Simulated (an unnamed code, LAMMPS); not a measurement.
# Molecular dynamics of glassy 67SiO2-33BaO (mol %) (131 atoms), part 2 of 2

Aim: follow glassy 67SiO2-33BaO (mol %) (131 atoms) for a short time with forces from DFT, then look at structure and electrons in the last frame.

unnamed code; Kohn-Sham DFT, LDA, PAW (set soft_2), plane waves.

The cell: 33 Si, 16 Ba and 82 O. The quench rate of 50 K/ps far exceeds what a furnace or splat quench reaches. The starting topology of bonds comes from the classical model. Only the Γ point is sampled, in a cell whose shortest periodic width is 13 Å. The levels lack spin–orbit coupling.

So far. Step 3 (Dynamics at 900 K): Over the second half of 87 fs the temperature averages 791 K with swings of 24 K r.m.s. From first frame to last O has the largest mean square displacement, 0.12 Å² at the end; the farthest move is 0.69 Å. The count of bonds goes from 237 in the first frame to 229 in the last, by one set of cutoffs: 15 pairs passed out of them and 7 came within. The run spans 0.09 ps, too short for its means to be equilibrium values.

## (4) Structure statistics late in the run

The g(r) is a mean over the second half; what follows it is taken at the last frame.

Density 3.58 g/cm³, 15.69 Å³ an atom.

Mean of 16 frames. Pair distribution functions g(r), in bins of 0.2 Å:

| r (Å) | total | O-O | O-Si | O-Ba | Si-Si | Si-Ba | Ba-Ba |
| --- | --- | --- | --- | --- | --- | --- | --- |
| 1.40 | 0.02 | 0.00 | 0.05 | 0.00 | 0.00 | 0.00 | 0.00 |
| 1.60 | 4.05 | 0.00 | 12.84 | 0.00 | 0.00 | 0.00 | 0.00 |
| 1.80 | 0.63 | 0.00 | 1.99 | 0.00 | 0.00 | 0.00 | 0.00 |
| 2.00 | 0.00 | 0.00 | 0.00 | 0.00 | 0.00 | 0.00 | 0.00 |
| 2.20 | 0.02 | 0.02 | 0.00 | 0.06 | 0.00 | 0.00 | 0.00 |
| 2.40 | 0.39 | 0.58 | 0.00 | 1.04 | 0.00 | 0.00 | 0.00 |
| 2.60 | 1.89 | 3.70 | 0.03 | 2.76 | 0.00 | 0.00 | 0.00 |
| 2.80 | 1.29 | 2.58 | 0.04 | 1.62 | 0.24 | 0.00 | 0.00 |
| 3.00 | 0.64 | 0.53 | 0.04 | 1.57 | 2.49 | 0.25 | 0.00 |
| 3.20 | 0.74 | 0.51 | 0.28 | 0.87 | 4.39 | 0.60 | 0.00 |
| 3.40 | 0.76 | 0.61 | 0.66 | 0.98 | 0.49 | 2.14 | 0.00 |
| 3.60 | 1.04 | 0.74 | 1.07 | 1.26 | 0.07 | 3.25 | 1.00 |
| 3.80 | 1.02 | 0.64 | 1.57 | 0.65 | 0.32 | 1.99 | 1.75 |
| 4.00 | 1.14 | 0.77 | 1.65 | 0.83 | 0.40 | 2.11 | 2.31 |
| 4.20 | 1.28 | 0.87 | 2.05 | 0.89 | 0.38 | 1.32 | 3.12 |
| 4.40 | 1.01 | 0.95 | 1.18 | 0.94 | 0.79 | 0.96 | 0.82 |
| 4.60 | 0.90 | 0.97 | 0.71 | 0.98 | 1.03 | 0.80 | 2.29 |
| 4.80 | 1.04 | 1.24 | 0.76 | 1.22 | 1.13 | 0.71 | 0.71 |
| 5.00 | 1.12 | 1.40 | 0.79 | 1.29 | 1.40 | 0.61 | 0.51 |
| 5.20 | 1.08 | 1.45 | 0.66 | 1.16 | 1.34 | 0.52 | 0.26 |
| 5.40 | 0.94 | 0.98 | 0.81 | 0.98 | 1.44 | 0.81 | 0.56 |
| 5.60 | 0.89 | 0.82 | 0.95 | 0.89 | 1.25 | 0.73 | 0.44 |
| 5.80 | 0.92 | 0.84 | 1.05 | 0.87 | 1.12 | 0.71 | 0.91 |
| 6.00 | 0.93 | 0.91 | 0.98 | 0.93 | 0.73 | 1.16 | 0.41 |
| 6.20 | 0.91 | 0.83 | 1.21 | 0.70 | 0.68 | 0.77 | 0.42 |

Bonds by pair of elements; cutoffs follow the first minimum of g(r), held within bounds set by covalent radii, and pairs that aren't listed don't count as bonded:

| pair A-B | cutoff (Å) | bonds | mean length (Å) | spread (Å) | shortest (Å) | B about A | A about B |
| --- | --- | --- | --- | --- | --- | --- | --- |
| O-Si | 2.16 | 132 | 1.64 | 0.066 | 1.50 | 1.61 | 4 |
| O-Ba | 3.29 | 97 | 2.79 | 0.26 | 2.32 | 1.18 | 6.06 |

How many atoms have how many bonded neighbours:

| element | mean | 2 | 3 | 4 | 5 | 6 | 7 | 8 | 9 |
| --- | --- | --- | --- | --- | --- | --- | --- | --- | --- |
| Ba | 6.06 | 0 | 0 | 3 | 1 | 8 | 1 | 2 | 1 |
| O | 2.79 | 28 | 43 | 11 | 0 | 0 | 0 | 0 | 0 |
| Si | 4 | 0 | 0 | 33 | 0 | 0 | 0 | 0 | 0 |

Bond angles (no mean is given where the spread exceeds 20°):

| angle | count | mean (°) | spread (°) |
| --- | --- | --- | --- |
| O-Si-O | 198 | 109 | 7.5 |
| Ba-O-Si | 125 | 110 | 18.4 |
| Si-O-Si | 50 | 147 | 14 |
| Ba-O-Ba | 48 | 105 | 16.7 |

Oxygen atoms by the number of network formers (Si, P, Ge, B, Al, As, Ga) bound to them:

| network formers bound to O | O atoms | per cent |
| --- | --- | --- |
| 0 | 0 | 0 |
| 1 | 32 | 39 |
| 2 | 50 | 61 |

Network units: each former by its oxygen neighbours and how many of them bridge to another former:

| former | O neighbours | bridging O | atoms |
| --- | --- | --- | --- |
| Si | 4 | 2 | 8 |
| Si | 4 | 3 | 16 |
| Si | 4 | 4 | 9 |

Bond length by coordination (bonds to H left out):

| element | coordination | atoms | mean bond length (Å) |
| --- | --- | --- | --- |
| Ba | 4 | 3 | 2.61 |
| Ba | 5 | 1 | 2.68 |
| Ba | 6 | 8 | 2.78 |
| Ba | 7 | 1 | 2.78 |
| Ba | 8 | 2 | 2.90 |
| Ba | 9 | 1 | 2.90 |
| O | 2 | 28 | 1.69 |
| O | 3 | 43 | 2.20 |
| O | 4 | 11 | 2.46 |

Rings of the network by King's shortest-path rule, up to 12 atoms, one path for each pair of neighbours; H, halogens, alkali and alkaline-earth atoms are left out, and the last column divides by all other atoms, bonded or not:

| ring size (atoms) | rings | per network atom |
| --- | --- | --- |
| 8 | 2 | 0.017 |
| 10 | 3 | 0.026 |
| 12 | 3 | 0.026 |

For some of the pairs, g(r) has its first main peak near 2.7 Å (O-O), 1.6 Å (O-Si), 2.6 Å (O-Ba), 3.1 Å (Si-Si), 3.6 Å (Si-Ba) and 4.2 Å (Ba-Ba). Counting bonds as in the table, 50 % of Ba atoms have 6, 52 % of O atoms have 3 and all Si atoms have 4 bonded neighbours. The O-Si-O angle averages 109° with a spread of 8°. 61 % of the oxygens bridge two formers (Si) and 39 % are non-bridging. The commonest Si unit has 4 oxygens, 3 of them shared with other formers (16 of 33 atoms). Rings of 10 and 12 atoms are the most common (38 % each of those counted); sizes run from 8 to 12, where the search stops.

## (5) Single point at the last frame

The last frame is solved again with fuller output, to read the electronic structure of a thermally displaced geometry.

The input, input.yaml:

```yaml
crystal:
  lattice:
    - [12.71338, 0.0, 0.0]
    - [0.0, 12.71338, 0.0]
    - [0.0, 0.0, 12.71338]
  atoms:
    - { symbol: Si, position: [0.66532, 0.2943, 0.7086] }
    - { symbol: Si, position: [0.18045, 0.09369, 0.99103] }
    - { symbol: Si, position: [0.47833, 0.20664, 0.56893] }
    - { symbol: Si, position: [0.8499, 0.84957, 0.35034] }
    - { symbol: Si, position: [0.47991, 0.09078, 0.96542] }
    - { symbol: Si, position: [0.8007, 0.45154, 0.45393] }
    - { symbol: Si, position: [0.46673, 0.846, 0.4857] }
    - { symbol: Si, position: [0.01549, 0.92585, 0.09608] }
    - { symbol: Si, position: [0.63084, 0.52193, 0.83041] }
    - { symbol: Si, position: [0.03464, 0.36833, 0.75283] }
    - { symbol: Si, position: [0.23078, 0.5135, 0.79224] }
    - { symbol: Si, position: [0.65706, 0.08527, 0.79829] }
    - { symbol: Si, position: [0.46607, 0.00151, 0.68294] }
    - { symbol: Si, position: [0.88572, 0.21624, 0.15511] }
    - { symbol: Si, position: [0.97636, 0.54851, 0.59588] }
    - { symbol: Si, position: [0.71283, 0.75306, 0.78796] }
    - { symbol: Si, position: [0.08975, 0.91826, 0.68101] }
    - { symbol: Si, position: [0.08403, 0.55398, 0.23886] }
    - { symbol: Si, position: [0.93662, 0.05884, 0.30338] }
    - { symbol: Si, position: [0.5408, 0.28999, 0.12519] }
    - { symbol: Si, position: [0.85059, 0.45667, 0.21013] }
    - { symbol: Si, position: [0.40213, 0.6088, 0.43389] }
    - { symbol: Si, position: [0.14188, 0.13239, 0.41305] }
    - { symbol: Si, position: [0.44339, 0.91602, 0.14091] }
    - { symbol: Si, position: [0.82211, 0.22453, 0.53143] }
    - { symbol: Si, position: [0.95896, 0.72728, 0.77914] }
    - { symbol: Si, position: [0.21244, 0.3733, 0.36025] }
    - { symbol: Si, position: [0.08314, 0.79315, 0.27496] }
    - { symbol: Si, position: [0.28152, 0.93191, 0.83598] }
    - { symbol: Si, position: [0.64868, 0.50319, 0.06681] }
    - { symbol: Si, position: [0.3219, 0.41893, 0.5705] }
    - { symbol: Si, position: [0.04594, 0.15513, 0.62919] }
    [... 93 atom lines left out ...]
    - { symbol: O, position: [0.36316, 0.88719, 0.42643] }
    - { symbol: O, position: [0.68077, 0.45536, 0.49057] }
    - { symbol: O, position: [0.99518, 0.22334, 0.10067] }
    - { symbol: O, position: [0.3958, 0.97261, 0.78435] }
    - { symbol: O, position: [0.13859, 0.18788, 0.91687] }
    - { symbol: O, position: [0.64621, 0.20417, 0.80253] }
kpoints:
  mp_grid: { grid: [1, 1, 1] }
hamiltonian:
  xc: lda
scf:
  occupations: { method: fixed }
output:
  forces: true
  stress: true
  populations: intrinsic
  dos:
    method: { smearing: { sigma: 0.08 } }
    de: 0.1
    projected: { site_lists: { Ba: [Ba], O: [O], Si: [Si] } }
  eigenvalues: true
  write_density: true
  write_potential: true
  volumetric_format: npy
```

Started as:

```console
> dft run input.yaml --threads 4 --pin off --max-ram 8192MiB --backend cpu --events-out ev --progress --plain --runs-dir out
```

The program printed:

```text
[...]
Crystal: 131 atoms, lattice volume = 2054.864 Å³
Basis set: ecut = 420 eV, 40243 PW (Γ)
Bands: 523, of which v1, the nominal top of the filled ones, is band 392 counted from 1 (391 counted from 0)
Symmetry: 1 space group operations
[...]
k-points: 1
[...]
SCF iter   1: F=—  HF=-158247.897320 eV  |F-HF|=—  |Δ(HF+E_count)|=         —  Δρ=1.27e-2  dr2=3.17e0  ethr=1.77e-3  ⟨swp⟩=5.0  Hψ=2042  notcnv=0  defer=129
[...]
SCF iter  11: F=-158247.011572 eV  HF=-158247.011572 eV  |F-HF|=4.00e-8  |Δ(HF+E_count)|=   6.04e-8  Δρ=1.89e-6  dr2=6.54e-8  ethr=1.28e-11  ⟨swp⟩=25.0  Hψ=5424  notcnv=0
SCF 1 converged in 11 iterations: F = -158247.011572 eV  dr2 = 6.54e-8
[...]
SCF converged after 11 iterations
Free energy (F): -158247.011572 eV
[...]
Internal energy: -158247.011572 eV  (E = F + TS)
E sigma→0 (E₀):  -158247.011572 eV
Fermi energy:    4.800630 eV
[...]
--- Forces (eV/Å), atoms counted from 1 ---
  atom   1  Si     0.87891159    -0.37777566    -0.85949556
  atom   2  Si    -1.27561631     0.76276114    -0.43173138
  atom   3  Si     0.46752096     2.76925886    -2.80882782
  atom   4  Si    -0.04156737    -2.08389693     0.80937699
  atom   5  Si     1.33059516     2.82508220    -1.33916320
  atom   6  Si     0.29959649    -2.03187999     0.88628186
  atom   7  Si     2.16249690     0.13347178     0.33457363
  atom   8  Si    -1.75181853     0.76340768     0.39398679
  atom   9  Si     4.20069968    -0.96680190    -0.28649659
  atom  10  Si     1.74923335    -1.99333203     4.58603755
  atom  11  Si     1.26130349    -4.95463805     0.42416094
  atom  12  Si     0.42748922    -4.82892138     2.26608533
  atom  13  Si     0.38784213    -2.61368032     0.07819097
  atom  14  Si    -2.46194633     0.70753851    -0.17222215
[...]
atom 130  O      0.35390614    -0.48038865     0.43240900
  atom 131  O     -0.13156023     4.93318167    -0.03273750
  max |Σ_I F_I| component: 1.15e-4 eV/Å
--- Stress (GPa, compression-positive) ---
       -2.385166      -0.741511      -0.125069
       -0.741511      -4.955619       0.821720
       -0.125069       0.821720      -4.144039
  P = ⅓ Tr σ = -3.8283 GPa (-38.283 kbar)
--- Band table (eV) ---
[...]
--- intrinsic populations: 131 sites ---
  site symbol       q [e]
     0     Si      2.3297
     1     Si      2.4402
     2     Si      2.3987
[...]
130      O      6.8964
  spilling = 0.000000 (of n_electrons = 784.000000)
```

Elapsed: 42 s, on 4 threads of Intel Xeon Platinum 8259CL at 2.50GHz (Skylake/Cascade Lake), shared host; peak memory 2.9 GiB; 2.6 min of CPU time.

Numbers from this run:

| Property | Result |
| --- | --- |
| free energy | -158247.0116 eV |
| free energy per atom | -1207.9925 eV/atom |
| SCF cycles | 11 |
| pressure | -3.828 GPa |
| r.m.s. force component | 1.41 eV/Å |
| longest force | 5.926 eV/Å |
| Fermi energy | 4.801 eV |
| gap (highest filled to lowest empty level) | 2.876 eV |

Neighbours are counted within 2.16 Å (O-Si), 3.29 Å (O-Ba), the cutoffs taken from the dynamics.

Length of the force by element and coordination:

| element | coordination | atoms | mean length of the force (eV/Å) | spread | least | most |
| --- | --- | --- | --- | --- | --- | --- |
| Ba | all | 16 | 1.24 | 0.454 | 0.598 | 2.12 |
| Ba | 4 | 3 | 1.49 | 0.493 | 0.916 | 2.12 |
| Ba | 5 | 1 | 1.54 | 0 | 1.54 | 1.54 |
| Ba | 6 | 8 | 1.26 | 0.478 | 0.598 | 2.09 |
| Ba | 7 | 1 | 0.942 | 0 | 0.942 | 0.942 |
| Ba | 8 | 2 | 0.829 | 0.0639 | 0.765 | 0.893 |
| Ba | 9 | 1 | 1.11 | 0 | 1.11 | 1.11 |
| O | all | 82 | 1.87 | 1.05 | 0.274 | 5.75 |
| O | 2 | 28 | 2.22 | 1.34 | 0.389 | 5.75 |
| O | 3 | 43 | 1.69 | 0.859 | 0.274 | 3.44 |
| O | 4 | 11 | 1.70 | 0.577 | 0.737 | 2.62 |
| Si | all | 33 | 3.18 | 1.14 | 1.29 | 5.93 |

Intrinsic-atomic-orbital charges by element and coordination:

| element | coordination | atoms | mean charge (e) | spread | least | most |
| --- | --- | --- | --- | --- | --- | --- |
| Ba | all | 16 | 1.83 | 0.0222 | 1.79 | 1.87 |
| Ba | 4 | 3 | 1.83 | 0.0287 | 1.80 | 1.87 |
| Ba | 5 | 1 | 1.82 | 0 | 1.82 | 1.82 |
| Ba | 6 | 8 | 1.82 | 0.0186 | 1.79 | 1.84 |
| Ba | 7 | 1 | 1.85 | 0 | 1.85 | 1.85 |
| Ba | 8 | 2 | 1.84 | 0.0094 | 1.83 | 1.85 |
| Ba | 9 | 1 | 1.86 | 0 | 1.86 | 1.86 |
| O | all | 82 | -0.998 | 0.134 | -1.26 | -0.839 |
| O | 2 | 28 | -0.909 | 0.0869 | -1.17 | -0.839 |
| O | 3 | 43 | -1.02 | 0.126 | -1.22 | -0.863 |
| O | 4 | 11 | -1.14 | 0.109 | -1.26 | -0.918 |
| Si | all | 33 | 1.59 | 0.0655 | 1.45 | 1.71 |

Density of states as counts of states in windows of 1 eV (from the Fermi level), total and the larger projections:

| from (eV) | to (eV) | total | O p | Si p |
| --- | --- | --- | --- | --- |
| -10 | -9 | 20.4 | 11.4 | 1.3 |
| -9 | -8 | 17.1 | 11.7 | 1.9 |
| -8 | -7 | 25.9 | 19.0 | 4.1 |
| -7 | -6 | 28.1 | 21.2 | 5.3 |
| -6 | -5 | 33.1 | 25.4 | 4.0 |
| -5 | -4 | 65.8 | 54.1 | 5.4 |
| -4 | -3 | 88.8 | 77.8 | 4.1 |
| -3 | -2 | 93.5 | 85.3 | 2.4 |
| -2 | -1 | 80.6 | 74.8 | 1.7 |
| -1 | 0 | 34.6 | 32.3 | 0.7 |
| 0 | 1 | 1.0 | 0.9 | 0.0 |
| 1 | 2 | 0.0 | 0.0 | 0.0 |
| 2 | 3 | 2.0 | 0.1 | 0.0 |
| 3 | 4 | 5.8 | 0.5 | 0.4 |
| 4 | 5 | 37.1 | 2.5 | 4.1 |

The curve was stored every 0.10 eV, coarse against its broadening of 0.08 eV, so these counts are rough.

With fixed occupations the program's Fermi level is the highest filled level; weight inside the gap is the broadening of levels at its edges.

Between -26 and -10 eV lie 284 more states.

The levels nearest the highest filled one (over half full), pooled over k-points and spins:

| level less the highest filled one (eV) | occupation |
| --- | --- |
| -0.549 | 2 |
| -0.457 | 2 |
| -0.346 | 2 |
| -0.283 | 2 |
| -0.161 | 2 |
| 0 | 2 |
| 2.88 | 0 |
| 3.37 | 0 |
| 3.86 | 0 |
| 3.97 | 0 |
| 4.06 | 0 |
| 4.11 | 0 |

Electrostatic potential energy in the ac plane at fractional y = 0.155, with atoms of Si and Ba and O within 0.2 Å of it. With pseudopotentials it is smooth inside the atoms' cores, unlike the true potential.

Values in eV, 13 rows by 16 columns, each cell a mean:
```
  6   5 -16  -1   8  10   1  -6  -1   9  10  10   8 -10 -31 -20
  6   7  -5   8   8   5 -33  -7   8   8   6   7   7 -10 -30 -20
  9  11   9  -2 -15  -3   4  10  10   5 -13   3   9   8   3   5
  2   4   5 -14 -32 -15   6   9   9   8   5   7  11  11  10   7
-34 -26   3   3  -4   2  -2  -4   5   9  10  10  10  10   6  -3
-14 -19 -24   7   9   9   2 -19  -7   9  11   6   3   1 -21 -26
  8  -2 -19   4   9  10   8   3 -11   8  11 -24 -19   1   4   7
  7 -16 -37  -8   8   9  10  10  -5   5   5   5   8   9   9  10
  8   2  -7   3   5   0   2   8   9   1  -9   2   9   7  -5   6
  9  10   9   7  -8 -32 -25   2   8   6   3   6   9  -3 -30   2
 11  11  11   9  -4 -27 -20   4   9  10   9  10   9   1  -7   6
 11  11  10 -18  -9   6   5   8   8  10  11  10 -22 -12  -1   7
 10   9   0  -5   6  10   8   3 -19  -1  11  11  -6   0   2   6
```
Columns run along a (12.7 Å; values clipped at the 3rd and 97th percentile), rows up along c (12.7 Å). Atoms in or near the plane, at fractional coordinates: Si at (0.05, 0.63), Ba at (0.35, 0.23), Ba at (0.91, 0.92), O at (0.93, 0.57), O at (0.79, 0.08), O at (0.41, 0.88), O at (0.89, 0.28), O at (0.74, 0.49).

Valence density in the ac plane at fractional y = 0.155, with atoms of Si and Ba and O within 0.2 Å of it. It is the smooth field of the valence electrons, not physical close to the nuclei.

Ten steps, logarithmic in the rise over the least value, from '0' (0.0 e/Å³) to '9' (6.1 e/Å³), each cell a mean:
```
212456643210123344554310000113466664
323588753111357764322110000013665566
323577642112489985211122211013566665
111234322222478864211355532112356653
000011134555444432112467653211122221
011111246666532110002356542110000000
223321256666532211001223221100000001
333332235665434543211111100110001122
322333222332246775321100000111124555
534577531000135665321100112222357997
435799852000013444432101356654358997
223688742000001234554212589975345664
122455431000000135787422589974222221
334333332100000135776422345542100012
455433333210000012443333332111111113
344333332222222101112345432001345433
221111111235555321122344431013589853
100000001356666532234333210013699863
100000001366556632344321000012466542
110000123456666421222210001223344332
321001467654443211111100013566543334
432112589863211112444310125899743334
321113467752100124687531124798642223
111233444321001235787531012454434432
```
Columns run along a (12.7 Å), rows up along c (12.7 Å). Atoms in or near the plane, at fractional coordinates: Si at (0.05, 0.63), Ba at (0.35, 0.23), Ba at (0.91, 0.92), O at (0.93, 0.57), O at (0.79, 0.08), O at (0.41, 0.88), O at (0.89, 0.28), O at (0.74, 0.49).

Mean intrinsic-atomic-orbital charges: Ba +1.83, O -1.00, Si +1.59 e.

The surroundings of O117, which has 4 bonded neighbours where the commonest count for O is 3, nearest first, numbered as they follow in the input and with coordinates relative to it.

| atom | x | y | z | distance (Å) | bonds | intrinsic-atomic-orbital charge (e) | Fx | Fy | Fz (eV/Å) |
| --- | --- | --- | --- | --- | --- | --- | --- | --- | --- |
| O117 | 0.00 | 0.00 | 0.00 | 0.00 | 4 | -1.19 | 0.39 | -0.72 | 0.32 |
| Si18 | -0.89 | -0.11 | 1.35 | 1.62 | 4 | 1.61 | 0.46 | -2.39 | -0.66 |
| O113 | -0.92 | 1.33 | 1.96 | 2.54 | 2 | -0.86 | 1.04 | 0.72 | 0.70 |
| O63 | -2.36 | -0.72 | 0.95 | 2.64 | 2 | -0.89 | -1.24 | 0.71 | -0.90 |
| Ba42 | 0.18 | 1.90 | -1.97 | 2.74 | 4 | 1.82 | 0.27 | -0.58 | -0.66 |
| Ba46 | 2.64 | -0.38 | 0.73 | 2.77 | 6 | 1.79 | -0.56 | 0.52 | -0.62 |
| O100 | -0.56 | -1.38 | 2.38 | 2.81 | 2 | -0.84 | 3.08 | -1.25 | -0.22 |
| Ba38 | -0.36 | -2.73 | -1.06 | 2.95 | 6 | 1.83 | 0.01 | 0.07 | -1.45 |

The column of bonds counts only the pairs O-Si within 2.16 Å, O-Ba within 3.29 Å; other neighbours, such as metal atoms beside each other in a compound, aren't counted, and periodic images can show an atom twice.

## (6) Results

| Item | Value |
| --- | --- |
| mean temperature, second half | 791.3 K |
| temperature swing, second half | 23.83 K |
| mean pressure, second half | -3.128 GPa |
| free energy per atom | -1207.9925 eV/atom |
| pressure | -3.828 GPa |
| r.m.s. force component | 1.41 eV/Å |
| gap (highest filled to lowest empty level) | 2.876 eV |
| wall time of the 2 DFT runs | 24 min |

Over the second half of 87 fs the temperature averages 791 K with swings of 24 K r.m.s. The count of bonds goes from 237 in the first frame to 229 in the last, by one set of cutoffs: 15 pairs passed out of them and 7 came within. The run spans 0.09 ps, too short for its means to be equilibrium values. Counting bonds as in the table, 50 % of Ba atoms have 6, 52 % of O atoms have 3 and all Si atoms have 4 bonded neighbours. 61 % of the oxygens bridge two formers (Si) and 39 % are non-bridging. Between filled and empty levels lie 2.88 eV (at Γ alone); a local or semilocal functional tends to put such gaps too low. In a disordered cell it changes from sample to sample, and tail or defect levels can set it.

What to keep in mind: The network of bonds at the start is that of the classical potential that made the cell; in DFT 15 of its 237 bonded pairs passed out of the cutoffs and 7 came within them. The pressure of -3.8 GPa is that of one thermal frame at a volume set beforehand, without the kinetic term.

[Logs are printed without paths, hosts, clocks, repeated set-up lines and the standing remarks that a program may print on its own settings, such as how far it seeks lower states.]

[Hosts, paths, dates, database ids (printed as entryN), source tags and the programs' standing remarks are cut or masked in the printed files.]
